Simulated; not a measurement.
# Ir/BeO/Ir: current against voltage, part 5 of 5

What current flows through Ir/BeO/Ir, and is the curve linear and symmetric? Both electrodes are Ir fcc(111); the barrier is BeO wurtzite(0001) (whole bilayers). In the first transport cell, after relaxation, the nearest pair of electrode and barrier is Ir–O at 2.16 Å, along the normal, at the lower face and Ir–Be at 2.50 Å, along the normal, at the upper one. All share a net of side 2.737 Å, which strains the lower electrode by +0.0 % and the barrier by +1.0 %, against typed lattice constants near PBE's. The first steps treat the bulk electrodes alone.

PBE DFT, plane waves, PAW files (the session's first sound run).

So far, transmission at the Fermi level (a spin, zone mean): step 5 (T(E) of the junction) 3.5e-7.

## (6) A check of the settings: output.current_voltage.kmesh = [36, 36]

This step: PBE DFT, plane waves, PAW files; current against voltage, self-consistent between two reservoirs; changed: output.current_voltage.kmesh = [36, 36].

System of this step: Ir/BeO/Ir. The cell holds 34 atoms: 22 Ir, 6 O and 6 Be. Its edges and angles: a = 2.737 Å, b = 2.737 Å, c = 74.772 Å, α = 90.0°, β = 90.0°, γ = 120.0°. Regions: left electrode, 11 atoms (11 Ir); barrier, 12 atoms (6 O and 6 Be); right electrode, 11 atoms (11 Ir). Vacuum lies along c.

It is meant to test whether the mesh across the current is converged. Where the input is shown as a difference, that is against the step before, not the twin.

input.yaml

```yaml
crystal:
  lattice:
    - [2.737, 0.0, 0.0]
    - [-1.3685, 2.3703115302, 0.0]
    - [0.0, 0.0, 74.7718044643]
  atoms:
    - { symbol: Ir, position: [0.66666667, 0.33333333, 0.0936181767] }
    - { symbol: Ir, position: [0.0, 0.0, 0.1235244436] }
    - { symbol: Ir, position: [0.33333333, 0.66666667, 0.1534307106] }
    - { symbol: Ir, position: [0.66666667, 0.33333333, 0.1833369776] }
    - { symbol: Ir, position: [0.0, 0.0, 0.2132432446] }
    - { symbol: Ir, position: [0.33333333, 0.66666667, 0.2431495116] }
    - { symbol: Ir, position: [0.66666667, 0.33333333, 0.2730557786] }
    - { symbol: Ir, position: [0.0, 0.0, 0.3029620455] }
    - { symbol: Ir, position: [0.33333333, 0.66666667, 0.3328683125] }
    - { symbol: Ir, position: [0.66666667, 0.33333333, 0.3627745795] }
    - { symbol: Ir, position: [0.0, 0.0, 0.3918576476] }
    - { symbol: O, position: [0.0, 0.0, 0.4207814124] }
    - { symbol: Be, position: [0.33333333, 0.66666667, 0.4271434634] }
    - { symbol: O, position: [0.33333333, 0.66666667, 0.449666769] }
    - { symbol: Be, position: [0.0, 0.0, 0.4566344013] }
    - { symbol: O, position: [0.0, 0.0, 0.4790190364] }
    - { symbol: Be, position: [0.33333333, 0.66666667, 0.4859766539] }
    - { symbol: O, position: [0.33333333, 0.66666667, 0.5084233146] }
    - { symbol: Be, position: [0.0, 0.0, 0.5153909469] }
    - { symbol: O, position: [0.0, 0.0, 0.537775582] }
    - { symbol: Be, position: [0.33333333, 0.66666667, 0.5447331995] }
    - { symbol: O, position: [0.33333333, 0.66666667, 0.5671798602] }
    - { symbol: Be, position: [0.0, 0.0, 0.5741126839] }
    - { symbol: Ir, position: [0.0, 0.0, 0.607568696] }
    - { symbol: Ir, position: [0.33333333, 0.66666667, 0.6372254205] }
    - { symbol: Ir, position: [0.66666667, 0.33333333, 0.6671316875] }
    - { symbol: Ir, position: [0.0, 0.0, 0.6970379545] }
    - { symbol: Ir, position: [0.33333333, 0.66666667, 0.7269442214] }
    - { symbol: Ir, position: [0.66666667, 0.33333333, 0.7568504884] }
    - { symbol: Ir, position: [0.0, 0.0, 0.7867567554] }
    - { symbol: Ir, position: [0.33333333, 0.66666667, 0.8166630224] }
    - { symbol: Ir, position: [0.66666667, 0.33333333, 0.8465692894] }
    - { symbol: Ir, position: [0.0, 0.0, 0.8764755564] }
    - { symbol: Ir, position: [0.33333333, 0.66666667, 0.9063818233] }
kpoints:
  mp_grid: { grid: [12, 12, 1] }
scf:
  occupations: { method: fermi_dirac, width: 0.1 }
  max_iter: 150
hamiltonian:
  xc: pbe
output:
  current_voltage:
    bias: [0.2, 0.5, 1.2, 1.5]
    kmesh: [36, 36]
    leads: [[4, 5], [28, 29]]
    electrode_ends: [10, 23]
  write_potential: true
  write_density: true
  volumetric_format: npy
```

On the command line:

```console
> dft run input.yaml --threads 4 --pin off --max-ram 16384MiB --backend cpu --events-out ev --progress --plain --runs-dir out
```

Numbers of over 12 decimals in the logs are rounded to 6 here.

Log:

```text
[...]
Crystal: 34 atoms, lattice volume = 485.085 Å³
Basis set: ecut = 420 eV, 9495 PW (Γ)
Bands: 254, of which v1, the nominal top of the filled ones, is band 211 counted from 1 (210 counted from 0)
Symmetry: 6 space group operations
[...]
k-points: 19 of 144 (time reversal used)
[...]
SCF iter   1: F=—  HF=-266555.316212 eV  |F-HF|=—  |Δ(HF+E_count)|=         —  Δρ=4.75e-2  dr2=3.98e3  ethr=1.77e-3  ⟨swp⟩=7.0  Hψ=19807  notcnv=0  defer=184
[...]
SCF iter  10: F=-266552.420018 eV  HF=-266552.420018 eV  |F-HF|=4.71e-8  |Δ(HF+E_count)|=   1.41e-8  Δρ=1.72e-6  dr2=5.41e-8  ethr=2.37e-11  ⟨swp⟩=12.6  Hψ=16171  notcnv=0
SCF 1 converged in 10 iterations: F = -266552.420018 eV  dr2 = 5.41e-8
[...]
bias +0 V, iteration  1: dr2 2.48e-2 eV, mean Fermi level 17.0043 eV
bias +0 V, iteration  2: dr2 4.64e-3 eV, mean Fermi level 17.0092 eV
bias +0 V, iteration  3: dr2 3.64e-4 eV, mean Fermi level 17.0063 eV
bias +0 V, iteration  4: dr2 1.48e-5 eV, mean Fermi level 17.0067 eV
bias +0 V, iteration  5: dr2 1.50e-6 eV, mean Fermi level 17.0070 eV
bias +0 V, iteration  6: dr2 1.29e-7 eV, mean Fermi level 17.0070 eV
bias +0 V, iteration  7: dr2 1.22e-8 eV, mean Fermi level 17.0071 eV
bias +0.2 V, iteration  1: dr2 1.42e2 eV, mean Fermi level 17.0042 eV
bias +0.2 V, iteration  2: dr2 2.99e1 eV, mean Fermi level 17.0083 eV
bias +0.2 V, iteration  3: dr2 3.27e-1 eV, mean Fermi level 17.0073 eV
bias +0.2 V, iteration  4: dr2 1.12e-3 eV, mean Fermi level 17.0074 eV
bias +0.2 V, iteration  5: dr2 1.97e-5 eV, mean Fermi level 17.0075 eV
bias +0.2 V, iteration  6: dr2 1.03e-6 eV, mean Fermi level 17.0074 eV
bias +0.2 V, iteration  7: dr2 3.67e-7 eV, mean Fermi level 17.0074 eV
bias +0.2 V, iteration  8: dr2 8.16e-8 eV, mean Fermi level 17.0073 eV
bias +0.5 V, iteration  1: dr2 3.53e1 eV, mean Fermi level 17.0069 eV
bias +0.5 V, iteration  2: dr2 6.21e0 eV, mean Fermi level 17.0101 eV
bias +0.5 V, iteration  3: dr2 2.50e-2 eV, mean Fermi level 17.0079 eV
bias +0.5 V, iteration  4: dr2 4.65e-4 eV, mean Fermi level 17.0081 eV
bias +0.5 V, iteration  5: dr2 1.91e-5 eV, mean Fermi level 17.0079 eV
bias +0.5 V, iteration  6: dr2 1.37e-6 eV, mean Fermi level 17.0079 eV
bias +0.5 V, iteration  7: dr2 2.29e-7 eV, mean Fermi level 17.0078 eV
bias +0.5 V, iteration  8: dr2 7.15e-8 eV, mean Fermi level 17.0078 eV
bias +1.2 V, iteration  1: dr2 1.42e2 eV, mean Fermi level 17.0057 eV
bias +1.2 V, iteration  2: dr2 4.26e1 eV, mean Fermi level 17.0165 eV
bias +1.2 V, iteration  3: dr2 9.30e-1 eV, mean Fermi level 17.0079 eV
bias +1.2 V, iteration  4: dr2 1.02e-2 eV, mean Fermi level 17.0103 eV
bias +1.2 V, iteration  5: dr2 8.90e-4 eV, mean Fermi level 17.0082 eV
bias +1.2 V, iteration  6: dr2 3.21e-4 eV, mean Fermi level 17.0086 eV
bias +1.2 V, iteration  7: dr2 5.31e-5 eV, mean Fermi level 17.0086 eV
bias +1.2 V, iteration  8: dr2 3.17e-6 eV, mean Fermi level 17.0085 eV
bias +1.2 V, iteration  9: dr2 1.28e-6 eV, mean Fermi level 17.0086 eV
bias +1.2 V, iteration 10: dr2 4.02e-7 eV, mean Fermi level 17.0085 eV
bias +1.2 V, iteration 11: dr2 3.36e-8 eV, mean Fermi level 17.0085 eV
bias +1.5 V, iteration  1: dr2 7.08e-5 eV, mean Fermi level 17.0089 eV
bias +1.5 V, iteration  2: dr2 2.33e-5 eV, mean Fermi level 17.0091 eV
bias +1.5 V, iteration  3: dr2 6.17e-6 eV, mean Fermi level 17.0092 eV
bias +1.5 V, iteration  4: dr2 2.71e-7 eV, mean Fermi level 17.0093 eV
bias +1.5 V, iteration  5: dr2 3.27e-8 eV, mean Fermi level 17.0093 eV
transmission: 752 of 7493 steps passed
transmission: 1501 of 7493 steps passed
[...]
transmission: 7493 of 7493 steps passed
[...]
SCF converged after 10 iterations
Free energy (F): -266552.420018 eV
[...]
Internal energy: -266551.738650 eV  (E = F + TS)
E sigma→0 (E₀):  -266552.079334 eV
Entropy (-TS):   -0.681367 eV (-20.040 meV/atom)
Fermi energy:    17.004339 eV
[...]
--- Band table (eV; the first three rows and the last of 19) ---
  k-point 0: bands = [... 207 lower, 15.8523, 15.8523, 15.8548, 15.8548, 15.8809, 15.8809, 15.8993, 15.9620, ... 39 higher]
  k-point 1: bands = [... 207 lower, 15.7183, 15.7730, 15.7842, 15.8189, 15.8870, 15.9324, 15.9624, 15.9976, ... 39 higher]
  k-point 2: bands = [... 207 lower, 15.3879, 15.4095, 15.5768, 15.6703, 15.7004, 15.7166, 15.9393, 15.9574, ... 39 higher]
  k-point 18: bands = [... 207 lower, 17.1894, 17.2213, 17.3820, 17.4025, 17.4033, 17.4112, 17.4166, 17.4651, ... 39 higher]
--- Current–voltage curve ---
[...]
electrodes : end at 29.30 and 45.43 Å
  density    : 287 bands, filled at a thermal energy of 1.000e-1 eV; current at 300 K
[...]
At 0 V the conductance is 2.7123e-11 S, 4.1809e8 S/m².
```

Wall time 42 min (4 threads of Arm Neoverse V1, shared host); peak memory 4.1 GiB; 2.4 h of CPU time.

This step gave:

```
free energy              : -266552.4200 eV
Fermi energy             : 17.00 eV
conductance at zero bias : 4.18e8 S/m²
```

Checks by voltage:

| bias (V) | current density (ampere/m²) | current on every other mesh point (ampere) | drop across the junction (V) | electrons moved | electrons in bound states | misfit, lower lead (eV) | misfit, upper lead (eV) | iterations |
| --- | --- | --- | --- | --- | --- | --- | --- | --- |
| 0 | 0 | 0 | 0 | 0 | 0 | 0.03519 | 0.03385 | 7 |
| 0.2 | 80407700 | 5.20e-12 | 0.1991 | 5.63e-4 | 2.06e-5 | 0.0354 | 0.03318 | 8 |
| 0.5 | 2.83e8 | 1.51e-11 | 0.4979 | 0.001402 | 5.90e-5 | 0.03571 | 0.03218 | 8 |
| 1.2 | 3.28e8 | 2.14e-11 | 1.195 | 0.003351 | 1.93e-4 | 0.03643 | 0.03013 | 11 |
| 1.5 | 4.00e8 | 2.64e-11 | 1.494 | 0.004189 | 2.73e-4 | 0.03671 | 0.02939 | 5 |

Cell area 6.488 Å^2. Current through one cell against bias:

| bias (V) | current through one cell (pA) |
| --- | --- |
| 0.000 | 0 |
| 0.200 | 5.22 |
| 0.500 | 18.3 |
| 1.200 | 21.3 |
| 1.500 | 25.9 |

Bias 0 V. Transmission and channels, zone mean against energy, zero at the mean Fermi level:

| energy (eV) | transmission | channels, left | channels, right |
| --- | --- | --- | --- |
| -0.259 | 4.7e-7 | 1.51 | 1.51 |
| -0.233 | 3.5e-7 | 1.52 | 1.52 |
| -0.207 | 3.5e-7 | 1.52 | 1.52 |
| -0.181 | 3.6e-7 | 1.52 | 1.52 |
| -0.155 | 3.5e-7 | 1.56 | 1.56 |
| -0.129 | 3.4e-7 | 1.56 | 1.56 |
| -0.103 | 3.4e-7 | 1.57 | 1.57 |
| -0.078 | 3.4e-7 | 1.55 | 1.55 |
| -0.052 | 3.4e-7 | 1.56 | 1.56 |
| -0.026 | 3.5e-7 | 1.58 | 1.58 |
| 0.000 | 3.5e-7 | 1.59 | 1.59 |
| 0.026 | 3.5e-7 | 1.61 | 1.61 |
| 0.052 | 3.6e-7 | 1.61 | 1.61 |
| 0.078 | 3.7e-7 | 1.61 | 1.61 |
| 0.103 | 3.7e-7 | 1.59 | 1.59 |
| 0.129 | 3.6e-7 | 1.58 | 1.58 |
| 0.155 | 3.6e-7 | 1.60 | 1.60 |
| 0.181 | 3.5e-7 | 1.62 | 1.62 |
| 0.207 | 3.4e-7 | 1.65 | 1.65 |
| 0.233 | 3.4e-7 | 1.70 | 1.70 |
| 0.259 | 3.4e-7 | 1.69 | 1.69 |

Bias 1.5 V. The transmission and channels, zone mean by energy, zero at the mean Fermi level:

| energy (eV) | transmission | channels, left | channels, right |
| --- | --- | --- | --- |
| -1.034 | 1.7e-6 | 1.70 | 1.49 |
| -1.008 | 2.0e-6 | 1.77 | 1.51 |
| -0.982 | 1.4e-6 | 1.76 | 1.52 |
| -0.931 | 1.1e-6 | 1.79 | 1.52 |
| -0.879 | 1.1e-6 | 1.87 | 1.56 |
| -0.801 | 7.9e-7 | 1.83 | 1.55 |
| -0.750 | 6.2e-7 | 1.73 | 1.60 |
| -0.698 | 5.0e-7 | 1.68 | 1.61 |
| -0.646 | 4.3e-7 | 1.68 | 1.58 |
| -0.595 | 4.0e-7 | 1.69 | 1.60 |
| -0.543 | 4.1e-7 | 1.65 | 1.63 |
| -0.465 | 2.7e-7 | 1.54 | 1.70 |
| -0.414 | 2.6e-7 | 1.52 | 1.70 |
| -0.362 | 2.0e-7 | 1.5 | 1.74 |
| -0.310 | 1.8e-7 | 1.50 | 1.82 |
| -0.259 | 1.7e-7 | 1.56 | 1.89 |
| -0.207 | 1.6e-7 | 1.56 | 1.94 |
| -0.129 | 1.2e-7 | 1.53 | 1.96 |
| -0.078 | 1.2e-7 | 1.48 | 1.95 |
| -0.026 | 1.1e-7 | 1.48 | 1.97 |
| 0.000 | 1.1e-7 | 1.47 | 1.96 |
| 0.026 | 1.1e-7 | 1.45 | 1.93 |
| 0.078 | 1.4e-7 | 1.49 | 1.85 |
| 0.129 | 1.2e-7 | 1.48 | 1.75 |
| 0.207 | 1.2e-7 | 1.53 | 1.50 |
| 0.259 | 1.5e-7 | 1.54 | 1.38 |
| 0.310 | 1.4e-7 | 1.53 | 1.27 |
| 0.362 | 1.5e-7 | 1.46 | 1.19 |
| 0.414 | 1.6e-7 | 1.50 | 1.09 |
| 0.465 | 2.1e-7 | 1.51 | 1.09 |
| 0.543 | 2.1e-7 | 1.52 | 1.06 |
| 0.595 | 2.3e-7 | 1.56 | 0.938 |
| 0.646 | 2.3e-7 | 1.57 | 0.919 |
| 0.698 | 2.4e-7 | 1.56 | 0.780 |
| 0.750 | 2.8e-7 | 1.59 | 0.683 |
| 0.801 | 2.7e-7 | 1.61 | 0.678 |
| 0.879 | 3.0e-7 | 1.58 | 0.688 |
| 0.931 | 3.1e-7 | 1.62 | 0.725 |
| 0.982 | 3.4e-7 | 1.70 | 0.736 |
| 1.034 | 3.5e-7 | 1.69 | 0.764 |

Table of Hartree potential energy less that at 0 V, planar mean by z:

| z (Å) | 0.2 V (eV) | 0.5 V (eV) | 1.2 V (eV) | 1.5 V (eV) |
| --- | --- | --- | --- | --- |
| 0.0 | -6.6e-4 | -0.00173 | -9.8e-4 | -0.003 |
| 2.5 | 0.0461 | 0.116 | 0.280 | 0.350 |
| 5.0 | 0.0909 | 0.228 | 0.548 | 0.685 |
| 7.5 | 0.100 | 0.251 | 0.601 | 0.752 |
| 10.0 | 0.100 | 0.251 | 0.602 | 0.753 |
| 12.5 | 0.100 | 0.251 | 0.602 | 0.753 |
| 15.0 | 0.100 | 0.251 | 0.602 | 0.752 |
| 17.5 | 0.1000 | 0.250 | 0.600 | 0.750 |
| 20.0 | 0.100 | 0.251 | 0.601 | 0.752 |
| 22.5 | 0.100 | 0.251 | 0.601 | 0.752 |
| 25.0 | 0.100 | 0.251 | 0.601 | 0.752 |
| 27.5 | 0.100 | 0.250 | 0.600 | 0.751 |
| 30.0 | 0.0985 | 0.246 | 0.591 | 0.739 |
| 32.5 | 0.0734 | 0.184 | 0.440 | 0.550 |
| 35.0 | 0.0345 | 0.0857 | 0.204 | 0.255 |
| 37.5 | -0.00473 | -0.0123 | -0.0308 | -0.0386 |
| 40.0 | -0.0424 | -0.106 | -0.255 | -0.319 |
| 42.5 | -0.0781 | -0.195 | -0.470 | -0.587 |
| 45.0 | -0.0997 | -0.249 | -0.598 | -0.747 |
| 47.5 | -0.0998 | -0.249 | -0.599 | -0.749 |
| 50.0 | -0.0997 | -0.249 | -0.598 | -0.748 |
| 52.5 | -0.0995 | -0.249 | -0.597 | -0.746 |
| 55.0 | -0.0987 | -0.247 | -0.593 | -0.741 |
| 57.5 | -0.0987 | -0.247 | -0.593 | -0.741 |
| 60.0 | -0.0993 | -0.248 | -0.597 | -0.746 |
| 62.5 | -0.0997 | -0.249 | -0.599 | -0.748 |
| 65.0 | -0.0998 | -0.249 | -0.599 | -0.748 |
| 67.5 | -0.0996 | -0.248 | -0.598 | -0.746 |
| 70.0 | -0.0880 | -0.222 | -0.526 | -0.660 |
| 72.5 | -0.0431 | -0.109 | -0.256 | -0.323 |

The zero-bias conductance is 4.2e8 S/m² against 4.2e8 S/m² in the twin: a change of -1 %.

## (7) Summary of results

| Item | Value |
| --- | --- |
| conductance at zero bias | 4.2e8 S/m² |
| current density at +0.2 V | 8.0e7 A/m² |
| current density at +0.5 V | 2.9e8 A/m² |
| current density at +1.2 V | 3.3e8 A/m² |
| current density at +1.5 V | 3.9e8 A/m² |

**Reading.** At 1.5 V the junction carries 3.9e8 A/m². Against the linear law (zero-bias conductance times bias) the currents are 0.94 (+0.2 V), 1.4 (+0.5 V), 0.64 (+1.2 V) and 0.62 (+1.5 V) times as large. At the Fermi level the layers of the barrier in the wide-window run (12 planes) hold from 5.9e-6 to 0.058 states an eV and atom. On every other mesh point the current differs by up to 27 %, and the leads' misfit reaches 37 meV; ratios near 1 within such errors aren't resolved. Between 100 and 100 % of the bias drops across the junction. No spin-orbit coupling, phonons, disorder or image charges enter; the interfaces are ordered, one cell wide and lattice-matched by strain. Semilocal gaps are too small, which can bring a band edge of the barrier nearer to the Fermi level than it is.

[Logs are printed without paths, hosts, clocks, repeated set-up lines and the standing remarks that a program may print on its own settings, such as how far it seeks lower states.]

[Hosts, paths, dates, database ids (printed as entryN), source tags and the programs' standing remarks are cut or masked in the printed files.]
